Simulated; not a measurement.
# Simulated STM of Mg(0001)-(√3×√3)R30°-H, top site, part 2 of 4

Aim: Tersoff-Hamann images and vacuum spectra of Mg(0001)-(√3×√3)R30°-H, top site.

Plane-wave DFT, PBEsol, built-in PAW (the session's first sound run).

So far, work function, upper face (eV): step 2 (relaxing the slab) 4.76.

## (3) Band densities for the images

This step: plane-wave DFT, PBEsol, built-in PAW; Tersoff-Hamann images.

In the Tersoff-Hamann model the current follows the density of the states between the Fermi level and the bias, at the tip's place. That density is a faint tail, so the mesh is dense, empty bands are added and converged tightly, and narrow windows give the spectrum.

The input, input.yaml:

```yaml
crystal:
  lattice:
    - [5.5598830923, 0.0, 0.0]
    - [2.7799415461, 4.815, 0.0]
    - [0.0, 0.0, 26.5736227127]
  atoms:
    - { symbol: Mg, position: [0.0, 0.33333333, 0.3198660601] }
    - { symbol: Mg, position: [0.33333333, 0.66666667, 0.3198660601] }
    - { symbol: Mg, position: [0.66666667, 0.0, 0.3198660601] }
    - { symbol: Mg, position: [0.0, 0.0, 0.4179527993] }
    - { symbol: Mg, position: [0.3333333333, 0.3333333333, 0.4179527993] }
    - { symbol: Mg, position: [0.6666666667, 0.6666666667, 0.4179527993] }
    - { symbol: Mg, position: [0.0, 0.3313403374, 0.5144498294] }
    - { symbol: Mg, position: [0.3313403374, 0.6686596626, 0.5144498294] }
    - { symbol: Mg, position: [0.6686596626, 0.0, 0.5144498294] }
    - { symbol: Mg, position: [0.0, 0.0, 0.6110700944] }
    - { symbol: Mg, position: [0.3333333333, 0.3333333333, 0.610132941] }
    - { symbol: Mg, position: [0.6666666667, 0.6666666667, 0.610132941] }
    - { symbol: H, position: [0.0, 0.0, 0.6779233249] }
kpoints:
  mp_grid: { grid: [12, 12, 1] }
hamiltonian:
  xc: pbesol
scf:
  occupations: { method: fermi_dirac, width: 0.05 }
  convergence: { dr2_threshold: 1.0e-09 }
  n_extra_bands: 26
efield:
  axis: 3
  dipole_correction: true
  ramp_position: 0.97
  ramp_width: 0.06
output:
  band_densities:
    - { e_range: [-0.1, 0] }
    - { e_range: [-0.5, 0] }
    - { e_range: [-1.0, 0] }
    - { e_range: [0, 0.1] }
    - { e_range: [0, 0.5] }
    - { e_range: [0, 1.0] }
    - { e_range: [-2.0, -1.8] }
    - { e_range: [-1.8, -1.6] }
    - { e_range: [-1.6, -1.4] }
    - { e_range: [-1.4, -1.2] }
    - { e_range: [-1.2, -1.0] }
    - { e_range: [-1.0, -0.8] }
    - { e_range: [-0.8, -0.6] }
    - { e_range: [-0.6, -0.4] }
    - { e_range: [-0.4, -0.2] }
    - { e_range: [-0.2, 0.0] }
    - { e_range: [0.0, 0.2] }
    - { e_range: [0.2, 0.4] }
    - { e_range: [0.4, 0.6] }
    - { e_range: [0.6, 0.8] }
    - { e_range: [0.8, 1.0] }
    - { e_range: [1.0, 1.2] }
    - { e_range: [1.2, 1.4] }
    - { e_range: [1.4, 1.6] }
    - { e_range: [1.6, 1.8] }
    - { e_range: [1.8, 2.0] }
  band_residual_tolerance: 0.0001
  dos: { projected: true, e_range: [-5, 4] }
  write_potential: true
  write_density: true
  volumetric_format: npy
basis:
  ecutwfc: "600 eV"
```

The run is started by

```console
> dft run input.yaml --threads 4 --pin off --max-ram 6144MiB --backend cpu --events-out ev --progress --plain --runs-dir out
```

Numbers of over 12 decimals in the logs are rounded to 6 here.

Log:

```text
[...]
Crystal: 13 atoms, lattice volume = 711.398 Å³
Basis set: ecut = 600 eV, 23699 PW (Γ)
Bands: 87, of which v1, the nominal top of the filled ones, is band 61 counted from 1 (60 counted from 0)
Symmetry: 6 space group operations
[...]
k-points: 19 of 144 (time reversal used)
[...]
SCF iter   1: F=—  HF=-22957.374331 eV  |F-HF|=—  |Δ(HF+E_count)|=         —  Δρ=2.62e-3  dr2=1.39e-1  ethr=1.77e-3  p=-0.164 e·Å  D=-4.18e-2 V/Å  ΔV_dip=1.11 eV  dr2_dipole=1.75e-2  V_vac-E_F(+/−)=4.94/3.83 eV  ⟨swp⟩=9.9  Hψ=7986  notcnv=0  defer=105
[...]
SCF iter   9: F=-22957.356043 eV  HF=-22957.356043 eV  |F-HF|=2.26e-10  |Δ(HF+E_count)|=  5.38e-10  Δρ=1.81e-7  dr2=2.98e-10  ethr=1.00e-12  p=-0.151 e·Å  D=-3.84e-2 V/Å  ΔV_dip=1.02 eV  dr2_dipole=7.38e-11  V_vac-E_F(+/−)=4.75/3.73 eV  ⟨swp⟩=22.1  Hψ=8838  notcnv=0
SCF 1 converged in 9 iterations: F = -22957.356043 eV  dr2 = 2.98e-10
[...]
WARN: The output density's exchange-correlation potential varies sharply where the density is thin. Do not read a vacuum level from v_tot or v_xc, or from such a field of the output density. On a cell that repeats whose density bears no net charge and no dipole along the vacuum's axis use v_es (v_loc + v_h of the components); under efield.dipole_correction with no amplitude use v_es + v_field, which holds any externa [...]
SCF converged after 9 iterations
Free energy (F): -22957.356043 eV
[...]
Internal energy: -22957.294502 eV  (E = F + TS)
E sigma→0 (E₀):  -22957.325273 eV
Entropy (-TS):   -0.061541 eV (-4.734 meV/atom)
Fermi energy:    -0.371437 eV
Dipole field:    D = -0.038426 V/Å  (p = -0.151070 e·Å, saw-weighted, corrected)
Work function:   Φ+ = 4.7514 eV   Φ− = 3.7303 eV
[...]
--- Band table (eV; the first three rows and the last of 19) ---
  k-point 0: bands = [... 57 lower, -0.7423, -0.7423, -0.4267, -0.0384, -0.0384, -0.0300, -0.0000, -0.0000, ... 22 higher]
  k-point 1: bands = [... 57 lower, -0.5484, -0.4723, -0.3211, -0.2222, -0.2140, 0.0934, 0.2769, 0.5243, ... 22 higher]
  k-point 2: bands = [... 57 lower, -0.8575, -0.8194, -0.6529, -0.2538, 0.2487, 0.4200, 0.5447, 0.6650, ... 22 higher]
  k-point 18: bands = [... 57 lower, -1.9758, -0.9685, -0.9685, -0.3245, 0.7400, 0.7400, 1.1689, 1.3635, ... 22 higher]
--- Band densities, each state counted as filled ---
  window                                       electrons  max residual (eV)  cut levels
  e_range: [-0.1, 0]                            0.180556             2.9e-6           0
  e_range: [-0.5, 0]                            2.555556             2.9e-6           0
  e_range: [-1, 0]                              5.361111             3.1e-6           0
  e_range: [0, 0.1]                             1.444444             8.2e-6           0
  e_range: [0, 0.5]                             3.027778             4.8e-5           0
  e_range: [0, 1]                               5.986111             4.9e-5           0
  e_range: [-2, -1.8]                           0.916667             1.5e-6           0
  e_range: [-1.8, -1.6]                         1.375000             3.0e-6           0
  e_range: [-1.6, -1.4]                         0.916667             1.4e-6           0
  e_range: [-1.4, -1.2]                         0.833333             1.2e-6           0
  e_range: [-1.2, -1]                           1.125000             1.7e-6           0
  e_range: [-1, -0.8]                           1.750000             3.1e-6           0
  e_range: [-0.8, -0.6]                         0.583333             2.0e-6           0
  e_range: [-0.6, -0.4]                         1.027778             3.0e-6           0
  e_range: [-0.4, -0.2]                         1.236111             2.7e-6           0
  e_range: [-0.2, 0]                            0.763889             2.9e-6           0
  e_range: [0, 0.2]                             1.861111             4.8e-5           0
  e_range: [0.2, 0.4]                           0.833333             4.4e-5           0
  e_range: [0.4, 0.6]                           0.833333             3.8e-5           0
  e_range: [0.6, 0.8]                           1.458333             4.9e-5           0
  e_range: [0.8, 1]                             1.000000             3.4e-5           0
  e_range: [1, 1.2]                             1.388889             3.2e-5           0
  e_range: [1.2, 1.4]                           1.208333             3.2e-5           0
  e_range: [1.4, 1.6]                           1.305556             3.1e-5           0
  e_range: [1.6, 1.8]                           1.736111             3.5e-5           0
  e_range: [1.8, 2]                             0.958333             3.2e-5           0
```

The job ended after 46 s (4 threads of Intel Xeon Platinum 8375C at 2.90GHz (Ice Lake), shared host; peak memory 3.5 GiB).

This step gave:

* energy at zero smearing: -22957.3253 eV
* work function, upper face: 4.751 eV
* work function, lower face: 3.730 eV
* dipole along the normal: -0.1511 e·Å
* decay constant at -0.1 V: 1.252 Å⁻¹
* decay constant at -0.5 V: 1.294 Å⁻¹
* decay constant at -1 V: 1.308 Å⁻¹
* decay constant at +0.1 V: 1.260 Å⁻¹
* decay constant at +0.5 V: 1.249 Å⁻¹
* decay constant at +1 V: 1.192 Å⁻¹
* step between the vacuum levels: 1.021 eV

Tip height over the top atom over a1 and a2. Constant current at the density 9.666e-06 e/Å^3, sample bias +0.1 V.

Ten even steps from '_' (2.27 Å) to '@' (2.91 Å):
```
@@@@@@%%##**==::..____________..::==**##%%@@@@
@@@@@@%%##**++--..______________..--++**##%%@@
%%@@@@%%##**++--::..____________..::--++**##%%
##%%%%%%##**++--::..______________..::--++**##
**######****++--::..________________..::--++**
==++****++++==--::..__________________..::--==
----========--::....____________________....::
..::::----::::....__________________________..
__..............______________________________
________....__________________________________
______________________________________________
______________________________________________
______________________________________________
________________________________..........____
______________________________....::::::::....
::..________________________..::::----------::
--::....____________________..::--==++++++++==
++==--::..________________....--==++**********
##**++--::..________________..--==++**########
%%##**++--::..______________..--==**##%%%%%%%%
@@%%##**++--::..____________..::==++##%%@@@@@@
@@@@%%##**==--..______________::--++##%%@@@@@@
@@@@@@%%##++==::..____________..--==**##%%@@@@
```
Columns: a1 from 0 to 0.978; rows upwards: a2 from 0 to 0.978.

Tip height over the top atom over a1 and a2. Constant current at the density 1.519e-05 e/Å^3, sample bias +0.5 V.

Ten even steps from '0' (2.24 Å) to '9' (2.94 Å):
```
99987643100000012467899
99988653200000001356889
89988654210000001235688
88887654210000000124567
67777653210000000012456
55666543210000000001234
34444432110000000000123
12333322100000000000001
01112111000000000000000
00001100000000000000000
00000000000000000000000
00000000000000000000000
00000000000000000000000
00000000000000001111100
10000000000000112222211
21000000000000123344332
43210000000001123455554
54321000000001234566666
76542100000001234677887
87654210000000134678888
98865321000000124678999
99876531000000124578999
99987542100000013568899
```
Columns: a1 from 0 to 0.978; rows upwards: a2 from 0 to 0.978.

Tip height over the top atom over a1 and a2. Constant current at the density 2.162e-05 e/Å^3, sample bias -1 V.

Values in Å, 12 rows by 16 columns, each cell a mean:
```
2.88 2.87 2.82 2.73 2.60 2.46 2.35 2.27 2.25 2.27 2.34 2.46 2.60 2.72 2.82 2.87
2.82 2.83 2.80 2.74 2.64 2.51 2.39 2.29 2.25 2.25 2.28 2.35 2.47 2.59 2.71 2.78
2.68 2.72 2.72 2.68 2.61 2.50 2.40 2.31 2.26 2.24 2.25 2.28 2.34 2.43 2.55 2.63
2.50 2.55 2.57 2.56 2.52 2.45 2.37 2.30 2.26 2.24 2.24 2.25 2.27 2.31 2.38 2.45
2.34 2.38 2.41 2.42 2.40 2.36 2.32 2.28 2.25 2.24 2.24 2.24 2.24 2.25 2.27 2.30
2.26 2.27 2.29 2.30 2.30 2.29 2.27 2.25 2.24 2.25 2.25 2.26 2.26 2.25 2.25 2.25
2.26 2.25 2.25 2.25 2.25 2.25 2.25 2.24 2.25 2.27 2.30 2.32 2.33 2.32 2.30 2.28
2.35 2.31 2.27 2.25 2.24 2.24 2.24 2.25 2.27 2.31 2.37 2.42 2.45 2.46 2.43 2.39
2.52 2.45 2.36 2.30 2.26 2.24 2.24 2.25 2.29 2.36 2.44 2.52 2.58 2.61 2.61 2.57
2.70 2.63 2.51 2.40 2.32 2.26 2.24 2.25 2.28 2.37 2.47 2.59 2.68 2.73 2.76 2.74
2.83 2.77 2.67 2.55 2.42 2.31 2.26 2.25 2.27 2.35 2.46 2.59 2.71 2.79 2.84 2.85
2.89 2.86 2.78 2.67 2.54 2.40 2.30 2.25 2.25 2.30 2.40 2.54 2.67 2.78 2.86 2.89
```
Columns: a1 from 0 to 0.978; rows upwards: a2 from 0 to 0.978.

Tip height over the top atom over a1 and a2. Constant current at the density 4.266e-07 e/Å^3, sample bias -1 V.

Ten even steps from '_' (3.81 Å) to '@' (4.26 Å):
```
@@@@@@%%%%##++==--::..____..::--==++##%%%%@@@@
@@@@@@@@%%##**++--::..______..::--++**##%%@@@@
@@@@@@%%%%##**++==::....____....::==++**##%%%%
%%%%%%%%%%##**++==--::..______..::--==++**##%%
####%%######**++==--::..________..::--==++**##
****####****++++==--::..__________..::--==++++
==++++**++++++==--::::..____________..::::--==
--============----::....______________....::--
::::------------::::....________________....::
....::::::::::::::....______________________..
__..................__________________________
____________________________..............____
..________________________......::::::::......
....____________________....::::::------::::::
::::....________________..::::----========----
==--::....______________..::----==++++++++++==
++==----::..____________..::--==++++********++
****++==--::..__________..::--==++**##########
####**++==--::..________..::--==++**##%%%%%%%%
%%%%##**++==--....______..::--==**####%%%%@@%%
@@@@%%##**++--::....____..::--==++##%%%%@@@@@@
@@@@@@%%##**==--::..____....::==++**##%%@@@@@@
@@@@@@%%##**++==::....____..::--==**##%%@@@@@@
```
Columns: a1 from 0 to 0.978; rows upwards: a2 from 0 to 0.978.

Density over a1 and a2. Constant height 4 Å over the top atom, sample bias -0.5 V.

Values in units of 1e-7 e/Å³, 12 rows by 16 columns, each cell a mean:
```
4.5 4.4 4.0 3.4 2.8 2.2 1.9 1.7 1.6 1.7 1.9 2.2 2.8 3.4 4.0 4.4
4.0 4.1 3.9 3.5 2.9 2.4 2.0 1.7 1.6 1.6 1.7 1.9 2.3 2.7 3.3 3.7
3.2 3.3 3.3 3.1 2.8 2.4 2.1 1.8 1.6 1.6 1.6 1.7 1.9 2.2 2.6 2.9
2.4 2.6 2.7 2.6 2.4 2.2 2.0 1.8 1.6 1.6 1.5 1.6 1.6 1.8 2.0 2.2
1.9 2.0 2.1 2.1 2.1 1.9 1.8 1.7 1.6 1.6 1.5 1.5 1.6 1.6 1.7 1.8
1.6 1.7 1.7 1.8 1.8 1.7 1.7 1.6 1.6 1.6 1.6 1.6 1.6 1.6 1.6 1.6
1.7 1.6 1.6 1.6 1.6 1.6 1.6 1.6 1.6 1.7 1.8 1.8 1.8 1.8 1.8 1.7
1.9 1.8 1.7 1.6 1.5 1.5 1.5 1.6 1.7 1.8 2.0 2.1 2.2 2.2 2.2 2.0
2.5 2.2 1.9 1.7 1.6 1.5 1.5 1.6 1.7 1.9 2.2 2.5 2.7 2.8 2.8 2.7
3.2 2.9 2.4 2.1 1.8 1.6 1.6 1.6 1.7 2.0 2.3 2.7 3.1 3.4 3.6 3.5
4.0 3.7 3.1 2.6 2.1 1.8 1.6 1.6 1.7 1.9 2.2 2.7 3.3 3.8 4.1 4.2
4.5 4.3 3.7 3.1 2.5 2.1 1.8 1.6 1.6 1.8 2.0 2.5 3.1 3.7 4.3 4.5
```
Columns: a1 from 0 to 0.978; rows upwards: a2 from 0 to 0.978.

Local density of states 4 A over the top atom against energy, zero at the Fermi level; values in e/(Å³ eV):

| energy (eV) | mean over the cell | over H (atom 13) | over Mg (atom 10) |
| --- | --- | --- | --- |
| -1.90 | 3.1e-7 | 8.6e-7 | 8.6e-7 |
| -1.70 | 5.4e-7 | 1.2e-6 | 1.2e-6 |
| -1.50 | 7.5e-7 | 2.0e-6 | 2.0e-6 |
| -1.30 | 3.2e-7 | 7.1e-7 | 7.1e-7 |
| -1.10 | 6.4e-7 | 1.7e-6 | 1.7e-6 |
| -0.90 | 7.6e-7 | 1.9e-6 | 1.9e-6 |
| -0.70 | 1.7e-7 | 2.4e-7 | 2.4e-7 |
| -0.50 | 3.1e-7 | 6.7e-7 | 6.7e-7 |
| -0.30 | 5.1e-7 | 1.1e-6 | 1.1e-6 |
| -0.10 | 3.9e-7 | 5.2e-7 | 5.2e-7 |
| -0.05 | 2.5e-7 | 1.7e-7 | 1.7e-7 |
| 0.05 | 2.1e-6 | 4.4e-6 | 4.4e-6 |
| 0.10 | 1.4e-6 | 3.0e-6 | 3.0e-6 |
| 0.30 | 2.2e-7 | 4.4e-7 | 4.4e-7 |
| 0.50 | 7.8e-7 | 1.8e-6 | 1.8e-6 |
| 0.70 | 1.4e-6 | 1.7e-6 | 1.7e-6 |
| 0.90 | 1.6e-6 | 2.4e-6 | 2.4e-6 |
| 1.10 | 1.3e-6 | 1.9e-6 | 1.9e-6 |
| 1.30 | 2.3e-6 | 3.3e-6 | 3.3e-6 |
| 1.50 | 2.8e-6 | 4.2e-6 | 4.2e-6 |
| 1.70 | 9.4e-6 | 9.8e-6 | 9.8e-6 |
| 1.90 | 5.5e-6 | 3.6e-6 | 3.6e-6 |

States from 0 to 1 eV. Planar mean of the window's density against height over the top atom:

| height over the top atom (Å) | planar mean of the window's density (e/Å³) |
| --- | --- |
| 1.50 | 4.4e-4 |
| 1.75 | 2.4e-4 |
| 2.00 | 1.3e-4 |
| 2.25 | 7.2e-5 |
| 2.50 | 3.9e-5 |
| 2.75 | 2.1e-5 |
| 3.00 | 1.2e-5 |
| 3.25 | 6.4e-6 |
| 3.50 | 3.5e-6 |
| 3.75 | 1.9e-6 |
| 4.00 | 1.1e-6 |
| 4.25 | 5.8e-7 |
| 4.50 | 3.2e-7 |
| 4.75 | 1.8e-7 |
| 5.00 | 9.9e-8 |
| 5.25 | 5.5e-8 |
| 5.50 | 3.1e-8 |
| 5.75 | 1.7e-8 |
| 6.00 | 9.3e-9 |
| 6.25 | 5.0e-9 |
| 6.50 | 2.7e-9 |
| 6.75 | 1.4e-9 |
| 7.00 | 8.2e-10 |

Projected DOS per atom over height of the atomic layer and energy from the Fermi level. Layers: Mg3 Mg3 Mg3 Mg3 H from below.

Ten even steps from '_' (0.024 states/eV) to '@' (0.662 states/eV), each cell a mean:
```
__________
__________
__________
..________
..__....__
..__....__
..........
::::......
::__......
::....::--
....::::::
::::::::--
--------**
--::::--**
====--==##
====----%%
====----@@
==========
--::----..
==----==..
------==__
::--::::__
```
Columns: height of the atomic layer (Å) from 8.5 to 18.0 (not evenly spaced); rows upwards: energy from the Fermi level (eV) from -4.97 to 3.92.

Band density in the ca plane at fractional y = 0.000, with atoms of Mg and H within 0.2 Å of it.

Ten steps, logarithmic in the rise over the least value, from '0' (0.00 × 1e-3 Å⁻³) to '9' (3.34 × 1e-3 Å⁻³), each cell a mean:
```
24565664666654200124445789742100000000000000
24566555666654211233455666531000000000000000
24667766666543222245566554321000000000000000
25677776655445333345666554311000000000000000
25677776654367544345677654311000000000000000
35677776643356554346777654321000000000000000
34567776543356665336787764321000000000000000
44566766533567765335787765321000000000000000
43456665433567765235777764321000000000000000
33456665444566664235677654311000000000000000
33456665544556654235666654211000000000000000
23566665555555543235566554321000000000000000
24566555566554432234455555431000000000000000
24565555666654311223345677642100000000000000
24555774666654200126545799742100000000000000
```
Columns run along c (16.0 Å, from fractional 0.34 to 0.95 of the cell), rows up along a (5.6 Å). Atoms in or near the plane, at fractional coordinates: Mg at (0.42, 0.00), Mg at (0.51, 0.67), Mg at (0.61, 0.00), H at (0.68, 0.00).

Band density in the ca plane at fractional y = 0.000, with atoms of Mg and H within 0.2 Å of it.

Ten steps, logarithmic in the rise over the least value, from '0' (0.00 × 1e-2 Å⁻³) to '9' (6.93 × 1e-2 Å⁻³), each cell a mean:
```
55665554566666554444435789742100000000000000
55665545566666555544434566532000000000000000
55666655566655555555544444321000000000000000
45566666555444445566654432210000000000000000
35566666555456445566665432100000000000000000
34566666555455455566665432100000000000000000
44556665555444555566665532100000000000000000
44555555545555555556665532100000000000000000
44455555444555555556665432100000000000000000
44455555445555554455555432100000000000000000
44555555555555544455554332110000000000000000
55556555555565544455544333211000000000000000
55565555556666554444444455431000000000000000
55665444566666554443334677642100000000000000
55665664566666554445535799752100000000000000
```
Columns run along c (16.0 Å, from fractional 0.34 to 0.95 of the cell), rows up along a (5.6 Å). Atoms in or near the plane, at fractional coordinates: Mg at (0.42, 0.00), Mg at (0.51, 0.67), Mg at (0.61, 0.00), H at (0.68, 0.00).

(Part 2 of 4 ends here.)

[Logs are printed without paths, hosts, clocks, repeated set-up lines and the standing remarks that a program may print on its own settings, such as how far it seeks lower states.]

[Hosts, paths, dates, database ids (printed as entryN), source tags and the programs' standing remarks are cut or masked in the printed files.]
